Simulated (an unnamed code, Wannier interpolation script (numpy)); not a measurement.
# Spin Hall response of honeycomb Si sheet capped with Cl on both sides

Wanted: a Wannier model of honeycomb Si sheet capped with Cl on both sides with spin–orbit coupling and its spin Hall conductivity.

Calculated with the unnamed code; PBE, plane waves, spinors with spin–orbit coupling; Wannier interpolation.

## 1. The starting structure

The cell holds 4 atoms: 2 Si and 2 Cl. Its edges and angles: a = 3.971 Å, b = 3.971 Å, c = 17.760 Å, α = 90.0°, β = 90.0°, γ = 120.0°. own sheet built from covalent radii, 13 A of vacuum; start for a relaxation. Vacuum lies along c.

 

## 2. Coarse relaxation

The built sheet is only a guess, so atoms and in-plane cell are relaxed first, cheaply: no spin–orbit coupling and a coarse mesh. The height of the cell is held.

input.yaml

```yaml
crystal:
  lattice:
    - [3.97114, 0.0, 0.0]
    - [-1.98557, 3.439108, 0.0]
    - [0.0, 0.0, 17.76]
  atoms:
    - { symbol: Si, position: [0.33333333, 0.66666667, 0.51407658] }
    - { symbol: Si, position: [0.66666667, 0.33333333, 0.48592342] }
    - { symbol: Cl, position: [0.33333333, 0.66666667, 0.63400901] }
    - { symbol: Cl, position: [0.66666667, 0.33333333, 0.36599099] }
kpoints:
  mp_grid: { grid: [5, 5, 1] }
scf:
  occupations: { method: fermi_dirac, width: 0.05 }
  max_iter: 100
hamiltonian:
  xc: pbe
relax:
  adjacent_minimum: "off"
  f_tol: 0.05
  max_steps: 40
  cell: { fix: [c, alpha, beta] }
```

Run with:

```console
dft run input.yaml --threads 4 --pin off --max-ram 10240MiB --backend cpu --events-out ev --progress --plain --runs-dir out
```

Numbers of over 12 decimals in the logs are rounded to 6 here.

What it wrote:

```text
Engine: dft, aarch64-unknown-linux-gnu
Pseudopotentials: kind: paw
Pseudopotential: Si, paw, valence charge 4, recommended cutoff 420 eV (normal), Si.paw
Pseudopotential: Cl, paw, valence charge 7, recommended cutoff 420 eV (normal), Cl.paw
Functional definition: PBE
  parameter kappa = 0.804
  parameter beta = 0.066725
  exchange = pbe_x(kappa = kappa, mu = beta*pi^2/3)
[...]
cell:  # Å, volume = 239.5662 Å³
    - [3.946626, 0.0, 0]
    - [-1.973313, 3.417879, 0]
    - [0, 0, 17.76]
  atoms:
    - { symbol: Si, position: [0.333333, 0.666667, 0.520248] }
    - { symbol: Si, position: [0.666667, 0.333333, 0.479752] }
    - { symbol: Cl, position: [0.333333, 0.666667, 0.637576] }
    - { symbol: Cl, position: [0.666667, 0.333333, 0.362424] }
[key lines of the parts left out:]
SCF converged after 6 iterations
Free energy (F): -3433.286912 eV
Fermi energy:    -1.459581 eV
P = ⅓ Tr σ = -0.0272 GPa (-0.272 kbar)
```

The job ended after 4.9 s (4 threads of Arm Neoverse V2, shared host; peak memory 0.5 GiB; 6.7 s of CPU time).

Step by step:

| step | energy less that of the first step (eV) | largest force component (eV/Å) | pressure (GPa) | volume (Å³) |
| --- | --- | --- | --- | --- |
| 1 | 0.0000 | 1.6642 | 0.20 | 242.55 |
| 2 | -0.0826 | 0.7222 | -0.88 | 235.73 |
| 3 | -0.1570 | 0.5066 | 0.48 | 239.70 |
| 4 | -0.1706 | 0.0476 | -0.03 | 239.57 |
| 5* | -0.1706 | 0.0474 | -0.03 | 239.57 |

Relaxation steps marked * repeat the geometry before them on a plane-wave basis chosen anew for their cell, so energy and pressure can jump there.

Forces are held to the 12 operations that the run works with; a distortion that breaks them can't arise in this run.

| cell as run | before | after | change |
| --- | --- | --- | --- |
| a (Å) | 3.971 | 3.947 | -0.6 % |
| b (Å) | 3.971 | 3.947 | -0.6 % |

The atoms that moved most (Å, along periodic axes as changes of fractional coordinates times the final cell, across vacuum about the mean position):

| atom | dx | dy | dz | length |
| --- | --- | --- | --- | --- |
| Si2 | 0.000 | 0.000 | -0.110 | 0.110 |
| Si1 | 0.000 | 0.000 | 0.110 | 0.110 |
| Cl3 | 0.000 | 0.000 | 0.063 | 0.063 |
| Cl4 | 0.000 | 0.000 | -0.063 | 0.063 |

Final coordinates:

```xyz
4
Lattice="3.9466 0.0000 0.0000 -1.9733 3.4179 0.0000 0.0000 0.0000 17.7600" Properties=species:S:1:pos:R:3
Si    0.0000    2.2786    9.2396
Si    1.9733    1.1393    8.5204
Cl    0.0000    2.2786   11.3234
Cl    1.9733    1.1393    6.4366
```

## 3. Relaxation

A finer mesh and a tighter force limit carry the relaxation on; a new start also renews the basis for the changed cell.

input.yaml

```yaml
crystal:
  lattice:
    - [3.9466263374, 0.0, 0.0]
    - [-1.9733131687, 3.4178786674, 0.0]
    - [0.0, 0.0, 17.76]
  atoms:
    - { symbol: Si, position: [0.3333333333, 0.6666666667, 0.5202479668] }
    - { symbol: Si, position: [0.6666666667, 0.3333333333, 0.4797520332] }
    - { symbol: Cl, position: [0.3333333333, 0.6666666667, 0.6375764428] }
    - { symbol: Cl, position: [0.6666666667, 0.3333333333, 0.3624235572] }
kpoints:
  mp_grid: { grid: [7, 7, 1] }
scf:
  occupations: { method: fermi_dirac, width: 0.05 }
  max_iter: 100
hamiltonian:
  xc: pbe
relax:
  adjacent_minimum: "off"
  f_tol: 0.01
  max_steps: 60
  cell: { fix: [c, alpha, beta] }
```

What it wrote:

```text
[...]
Crystal: 4 atoms, lattice volume = 239.566 Å³
Basis set: ecut = 420 eV, 4775 PW (Γ), exchange–correlation on 54×54×240 points (8 copies of the dense FFT grid, shifted against one another)
Bands: 15, of which v1, the nominal top of the filled ones, is band 11 counted from 1 (10 counted from 0)
Symmetry: 12 space group operations
[...]
k-points: 8 of 49
[...]
--- Relaxed structure (3 steps of the walk, 3 accepted, 1 SCFs on fresh bases) ---
[...]
cell:  # Å, volume = 239.5093 Å³
    - [3.946158, 0.0, 0]
    - [-1.973079, 3.417473, 0]
    - [0, 0, 17.76]
  atoms:
    - { symbol: Si, position: [0.333333, 0.666667, 0.520340] }
    - { symbol: Si, position: [0.666667, 0.333333, 0.479660] }
    - { symbol: Cl, position: [0.333333, 0.666667, 0.637484] }
    - { symbol: Cl, position: [0.666667, 0.333333, 0.362516] }
[key lines of the parts left out:]
SCF converged after 5 iterations
Free energy (F): -3433.312780 eV
Fermi energy:    -1.442377 eV
P = ⅓ Tr σ = -0.0027 GPa (-0.027 kbar)
```

The job ended after 1.7 s (4 threads; peak memory 0.52 GiB).

Little changed from the start: no atom moved by 0.005 Å and no cell edge by 0.1 %.

The relaxations use PAW potentials, the runs below norm-conserving ones.

## 4. Self-consistent run

Without spin–orbit coupling the spin Hall conductivity of a non-magnetic crystal vanishes, so the run uses two-component states. It also sets the energy scale for the windows of the Wannier step. A path through the zone is solved too, as a test for the model.

input.yaml

```yaml
crystal:
  lattice:
    - [3.9461575126, 0.0, 0.0]
    - [-1.9730787563, 3.4174726532, 0.0]
    - [0.0, 0.0, 17.76]
  atoms:
    - { symbol: Si, position: [0.3333333333, 0.6666666667, 0.5203403792] }
    - { symbol: Si, position: [0.6666666667, 0.3333333333, 0.4796596208] }
    - { symbol: Cl, position: [0.3333333333, 0.6666666667, 0.6374841067] }
    - { symbol: Cl, position: [0.6666666667, 0.3333333333, 0.3625158933] }
kpoints:
  mp_grid: { grid: [6, 6, 1] }
  band_path:
    path:
      - [0.0, 0.0, 0.0]
      - [0.5, 0.0, 0.0]
      - [0.3333333333, 0.3333333333, 0.0]
      - [0.0, 0.0, 0.0]
    npoints: 15
scf:
  occupations: { method: fermi_dirac, width: 0.05 }
  n_extra_bands: 12
  max_iter: 120
hamiltonian:
  xc: pbe
  pseudopotentials: { kind: nc_fr }
magnetization:
  noncollinear: true
  spin_orbit: true
basis:
  ecutwfc: 630.0
output:
  write_bands: true
  eigenvalues: true
checkpoint:
  write: ck
```

What it wrote:

```text
Warning: basis.ecutwfc = 630 eV is below the records' recommended 789.130201 eV, and the density's cutoff is lower with it unless basis.ecutrho_ratio is high enough to keep the records' density cutoff: compare with a run at a higher cutoff
[...]
non-collinear run that drives no moment, with spin-orbit: no starting moment large enough to seed its density (crystal.atoms[].spin), no starting occupations that ask for one, no magnetisation constraint and no magnetic field, so the semilocal B_xc is pinned to zero
Crystal: 4 atoms, lattice volume = 239.509 Å³
Basis set: ecut = 630 eV, 8437 PW (Γ)
Bands: 34, of which v1, the nominal top of the filled ones, is band 22 counted from 1 (21 counted from 0)
Symmetry: 12 space group operations + 12 with time reversal
[...]
k-points: 7 of 36
Projection manifold: j_resolved (fully-relativistic pseudo-atomic orbitals)
[...]
SCF iter   1: F=—  HF=-1125.635144 eV  |F-HF|=—  |Δ(HF+E_count)|=         —  Δρ=2.44e-2  dr2=1.29e0  dr2_m=0.00e0 (ungated)  ethr=3.10e-3  |M|=0.00e0 ∫|m|=0.00e0 μB  |m|>n=0.0e0 m-floor=0.0e0 τ_xc=0.0e0  β_m=0.30  ⟨swp⟩=12.1  Hψ=931  notcnv=0  defer=12
[...]
SCF iter   8: F=-1125.352251 eV  HF=-1125.352251 eV  |F-HF|=9.89e-9  |Δ(HF+E_count)|=   6.71e-8  Δρ=3.19e-6  dr2=2.24e-8  dr2_m=0.00e0 (ungated)  ethr=4.55e-10  |M|=0.00e0 ∫|m|=0.00e0 μB  |m|>n=0.0e0 m-floor=0.0e0 τ_xc=0.0e0  ⟨swp⟩=15.0  Hψ=804  notcnv=0
SCF 1 converged in 8 iterations: F = -1125.352251 eV  dr2 = 2.24e-8
NSCF: frozen V_eff on 46 k-points
SCF converged after 8 iterations
Magnetization: |M| = 0.0000 μB,  M = (+0.0000, +0.0000, +0.0000) μB
Absolute magnetization: 0.0000 μB (∫|m|)
  site 0: m = (+0.0000, +0.0000, +0.0000) μB, |m| = 0.0000 μB  (R = 0.86 Å)
  site 1: m = (+0.0000, +0.0000, +0.0000) μB, |m| = 0.0000 μB  (R = 0.86 Å)
  site 2: m = (+0.0000, +0.0000, +0.0000) μB, |m| = 0.0000 μB  (R = 0.86 Å)
  site 3: m = (+0.0000, +0.0000, +0.0000) μB, |m| = 0.0000 μB  (R = 0.86 Å)
Free energy (F): -1125.352251 eV
[...]
Internal energy: -1125.352251 eV  (E = F + TS)
E sigma→0 (E₀):  -1125.352251 eV
Entropy (-TS):   -0.000000 eV (-0.000 meV/atom)
Fermi energy:    -1.432530 eV
[...]
--- Band table (eV; the first three rows and the last of 7) ---
  k-point 0: bands = [... 18 lower, -2.1085, -2.1085, -2.0620, -2.0620, -0.8198, -0.8198, 1.0558, 1.0558, ... 8 higher]
  k-point 1: bands = [... 18 lower, -3.3275, -3.3275, -2.4127, -2.4127, -0.1407, -0.1407, 0.9181, 0.9181, ... 8 higher]
  k-point 2: bands = [... 18 lower, -4.4391, -4.4391, -2.8321, -2.8321, -0.2364, -0.2364, 1.0192, 1.0192, ... 8 higher]
  k-point 6: bands = [... 18 lower, -4.7307, -4.7307, -3.9914, -3.9914, 1.9143, 1.9143, 1.9222, 1.9222, ... 8 higher]
```

Run time: 25 s. Hardware: 4 threads; peak memory 1.4 GiB; 98 s of CPU time.

Numbers from this step:

* Fermi energy: -1.433 eV
* gap, the smaller of mesh and path: 1.242 eV

The run, held to time reversal, converged; its Fermi energy lies at -1.43 eV on this program's zero.

The cutoff lies under the one recommended for these potentials, to save time; total energies need not be converged at it.

## 5. Topological invariants

The run restarts from the converged density, follows the filled states over planes of the zone, and reads parities where the symmetry of the state allows it.

input.yaml, the sections that differ from step 4:

```yaml
kpoints:
  mp_grid: { grid: [6, 6, 1] }
checkpoint:
  read: ck
output:
  topological_invariants: true
# crystal, scf, hamiltonian, magnetization, basis: as in step 4
```

What it wrote:

```text
[...]
Crystal: 4 atoms, lattice volume = 239.509 Å³
Basis set: ecut = 630 eV, 8437 PW (Γ)
Bands: 34, of which v1, the nominal top of the filled ones, is band 22 counted from 1 (21 counted from 0)
[... 1 set-up line left out ...]
[...]
k-points: 7 of 36
[...]
--- Topological invariants of the lowest 22 bands, as many as the electrons (of this functional, at the state reached) ---
  two sampled axes: the sheet's index is ν = 0
  bands 22 and 23 are separated throughout the plane, as estimated from the states at the SCF's k-points
  smallest direct gap kept (no minimum is searched for): 1.2421 eV, known to 6.5e-4 eV, at k = (0.0000, 0.0000, 0.0000) in reciprocal vectors
  plane       ν
  k3 = 0      0
[key lines of the parts left out:]
Converged-ψ floor refinement (derivative, response, wavefunction or occupation consumer): ⟨swp⟩=7.6  Hψ=1365  notcnv=0
SCF converged after 3 iterations
Magnetization: |M| = 0.0000 μB,  M = (+0.0000, +0.0000, +0.0000) μB
Free energy (F): -1125.352251 eV
Fermi energy:    -1.432589 eV
```

Run time: 15 s. Hardware: 4 threads; peak memory 1.3 GiB; 59 s of CPU time.

Planes of the zone:

| normal | place | result |
| --- | --- | --- |
| b3 | centre | ν = 0 |

Odd-parity filled bands at the time-reversal-invariant points:

| k | odd bands |
| --- | --- |
| (0.0, 0.0, 0.0) | 8 |
| (0.0, 0.5, 0.0) | 12 |
| (0.5, 0.0, 0.0) | 12 |
| (0.5, 0.5, 0.0) | 12 |

The Z₂ index is 0: no edge states are protected by time reversal.

## 6. The Wannier set

Hall sums need up to millions of k-points, far too many to solve directly. Wannier functions carry the Hamiltonian from a coarse mesh to any point. States in the frozen window are kept exactly on the mesh, and the wide outer window gives the s and p orbitals states to project on.

Trial orbitals: Si 3s, Si 3p, Cl 3s and Cl 3p (32 spinor functions). The windows are counted from the Fermi energy of the run before: outer to 11.7 eV above it, frozen to 3.6 eV.

Changes to input.yaml since step 5:

```diff
@@ -26,3 +26,12 @@
   read: ck
+  post_process_only: true
 output:
-  topological_invariants: true
+  wannier:
+    kmesh: [4, 4, 1]
+    projections:
+      - { species: Si, l: s, shell: 3 }
+      - { species: Si, l: p, shell: 3 }
+      - { species: Cl, l: s, shell: 3 }
+      - { species: Cl, l: p, shell: 3 }
+    seedname: w
+    disentanglement: { window: [-18.72, 10.28], frozen_window: [-18.72, 2.18] }
```

What it wrote:

```text
[...]
Crystal: 4 atoms, lattice volume = 239.509 Å³
Basis set: ecut = 630 eV, 8437 PW (Γ)
Bands: 34, of which v1, the nominal top of the filled ones, is band 22 counted from 1 (21 counted from 0)
[... 1 set-up line left out ...]
[...]
k-points: 7 of 36
Projection manifold: j_resolved (fully-relativistic pseudo-atomic orbitals)
[...]
SCF 1: post-processed at a frozen density
[...]
the Wannier pass solved 7 of the 16 points of its mesh, and has the states at the others by symmetry: states obtained by the crystal's operations at points that were solved too leave a residual of 8.42e-14 eV (read by the count's bands and the next), within 1.11e-5 eV
[...]
post-processed at a frozen density (a non-self-consistent diagonalisation pass)
Frozen density: held to its close (this run's Kohn–Sham map moves it by 0.974 times the closing residual that it is held to, a close tighter than 2.5e-8 e/Å³ being held as that figure; up to 4 times is held)
Magnetization: |M| = 0.0000 μB,  M = (+0.0000, +0.0000, +0.0000) μB
Absolute magnetization: 0.0000 μB (∫|m|)
  site 0: m = (+0.0000, +0.0000, +0.0000) μB, |m| = 0.0000 μB  (R = 0.86 Å)
  site 1: m = (+0.0000, +0.0000, +0.0000) μB, |m| = 0.0000 μB  (R = 0.86 Å)
  site 2: m = (+0.0000, +0.0000, +0.0000) μB, |m| = 0.0000 μB  (R = 0.86 Å)
  site 3: m = (+0.0000, +0.0000, +0.0000) μB, |m| = 0.0000 μB  (R = 0.86 Å)
Free energy (F): -1125.352251 eV
[...]
Internal energy: -1125.352251 eV  (E = F + TS)
E sigma→0 (E₀):  -1125.352251 eV
Entropy (-TS):   -0.000000 eV (-0.000 meV/atom)
Fermi energy:    -1.432530 eV
[...]
--- Band table (eV; the first three rows and the last of 7) ---
  k-point 0: bands = [... 18 lower, -2.1085, -2.1085, -2.0620, -2.0620, -0.8198, -0.8198, 1.0558, 1.0558, ... 8 higher]
  k-point 1: bands = [... 18 lower, -3.3275, -3.3275, -2.4127, -2.4127, -0.1407, -0.1407, 0.9181, 0.9181, ... 8 higher]
  k-point 2: bands = [... 18 lower, -4.4391, -4.4391, -2.8321, -2.8321, -0.2364, -0.2364, 1.0192, 1.0192, ... 8 higher]
  k-point 6: bands = [... 18 lower, -4.7307, -4.7307, -3.9914, -3.9914, 1.9143, 1.9143, 1.9222, 1.9222, ... 8 higher]
```

Run time: 30 s. Hardware: 4 threads; peak memory 1.3 GiB.

The run wrote the overlaps, projections and energies for the next step.

## 7. Berry-phase sums

Now the model is summed over the zone. Several meshes show the convergence; the finer ones use the symmetry of the state to skip equivalent points.

A script picks the subspace from the projections, lowers the spread by a short descent, and takes spin and orbital operators from the orthonormalised projections. Pairs of states closer than 0.02 eV are damped in the spin and orbital sums (the key broadening serves the optics alone). Meshes are rounded to multiples of the Wannier mesh, and the results are averaged over the point group, which imposes its zeros and equalities. The tops of the windows are set anew from the energies on the Wannier mesh. The cell holds 17.8 Å along the normal, vacuum included. Logs give S/cm of that cell; tables and results give the sheet's conductance, and components with a current or field along the normal have no meaning.

berry.in

```
seed = w
model = projections
fermi_energy = -1.44089
temperature = 300
threads = 4
meshes = 48 48 1  104 104 1  152 152 1
reduce_mesh = true
outer_window = -18.72 9.74
frozen_window = -18.72 2.18
subspace_iterations = 15
spread_steps = 150
start = atomic
broadening = 0.05
bands_file = bands.tsv
path = 0 0 0  0.5 -0 -0  0.33333333 0.33333333 -0  0 0 0
check_window = 2.12
```

Run with:

```console
python berry.py berry.in
```

What it wrote:

```text
Wannier interpolation of Berry-phase quantities

 bands 64, functions 32, k-points 16 (4 4 1), neighbours 8
 states in the outer window: 58 to 62; frozen: 24 to 30
 subspace: Omega_I = 37.3028 A^2 after 15 iterations; least singular value of the projections 3.55e-01; spread descent 125 steps; share on the trial orbitals 0.9792
 total spread 44.3138 A^2
   n      centre (A)                     spread (A^2)
   1    0.6680    2.6639    9.4216     1.7999
   2    0.6680    2.6640    9.4216     1.7999
   3    2.6411    0.7535    8.3384     1.7999
   4    2.6411    0.7535    8.3384     1.7999
   5    0.0000    2.2783    8.4445     1.8074
   6    0.0000    2.2783    8.4445     1.8074
[...]
sums are averaged over 24 operations of the point group (12 with time reversal)

 bands on the path within 2.12 eV of the Fermi level: miss against the run's own, r.m.s. 67.5 meV, largest 358 meV (300 levels)
 model ready after 2 s

 anomalous Hall conductivity at the Fermi level (S/cm)
   mesh            T = 0: yz          zx          xy    |  T: yz          zx          xy       seconds   points summed
   48   48    1          0.0         0.0         0.0  |         0.0         0.0         0.0       1.2      2304
  104  104    1          0.0         0.0         0.0  |         0.0         0.0         0.0       0.7      1120
  152  152    1          0.0         0.0         0.0  |         0.0         0.0         0.0       1.2      2240
 mesh 48 48 1: spin Hall z:xy x:yz y:zx       0.0       0.0       0.0; orbital    -120.5      12.3    -117.7; Nernst   0.000   0.000   0.000
 mesh 104 104 1: spin Hall z:xy x:yz y:zx       0.0       0.0       0.0; orbital    -117.8      12.3    -118.2; Nernst   0.000   0.000   0.000
 mesh 152 152 1: spin Hall z:xy x:yz y:zx       0.0       0.0       0.0; orbital    -117.8      12.3    -118.2; Nernst   0.000   0.000   0.000
 largest part removed by the averaging on the shifted mesh 48 48 1 (noise of model and mesh): ahc 0, shc 0, ohc 4

 at the Fermi level, T = 300 K: states below 22.000, density of states 0.000 /eV a cell
[...]
plasma energies xx yy zz (eV):    0.000    0.000    0.000
[...]
spin Hall conductivity ((hbar/e) S/cm); rows current, columns field
   x         0.0        0.0        0.0
             0.0        0.0        0.0
             0.0        0.0        0.0
   y         0.0        0.0        0.0
             0.0        0.0        0.0
             0.0        0.0        0.0
   z         0.0        0.0        0.0
             0.0        0.0        0.0
             0.0        0.0        0.0
 orbital (atom-centred) Hall conductivity ((hbar/e) S/cm); rows current, columns field
   x         7.3        0.0        0.0
             0.0       -7.3       12.3
             0.0      118.2        0.0
   y         0.0       -7.3      -12.3
            -7.3        0.0        0.0
          -118.2        0.0        0.0
   z         0.0     -117.8        0.0
           117.8        0.0        0.0
             0.0        0.0        0.0
[...]
done after 5 s
```

It took 5.8 s on 4 threads; peak memory 0.11 GiB.

The model misses the run's bands near the Fermi energy by more than 50 meV r.m.s. or 400 meV, so its sums are not taken as properties.

Read from the output:

* least singular value of the projections: 0.3550
* miss along the path near the Fermi energy, r.m.s.: 0.06746 eV
* miss along the path near the Fermi energy, largest: 0.3579 eV

## 8. Results

```
Hall conductivities : none obtained
```

In words: No Hall value is taken from this chain: the model missed its limits, as told above.

[Logs and program files are shortened in this print: banners, set-up blocks, solver, clock and traceback lines can be left out without a mark of their own.]

[Logs are printed without paths, hosts, clocks, repeated set-up lines and the standing remarks that a program may print on its own settings, such as how far it seeks lower states.]

[Hosts, paths, dates, database ids (printed as entryN), source tags and the programs' standing remarks are cut or masked in the printed files.]

[Where a cell is said to come from a database of computed structures, the database is the Materials Project.]

[Lattice constants of own cells that a recipe calls measured were typed without a cited source.]
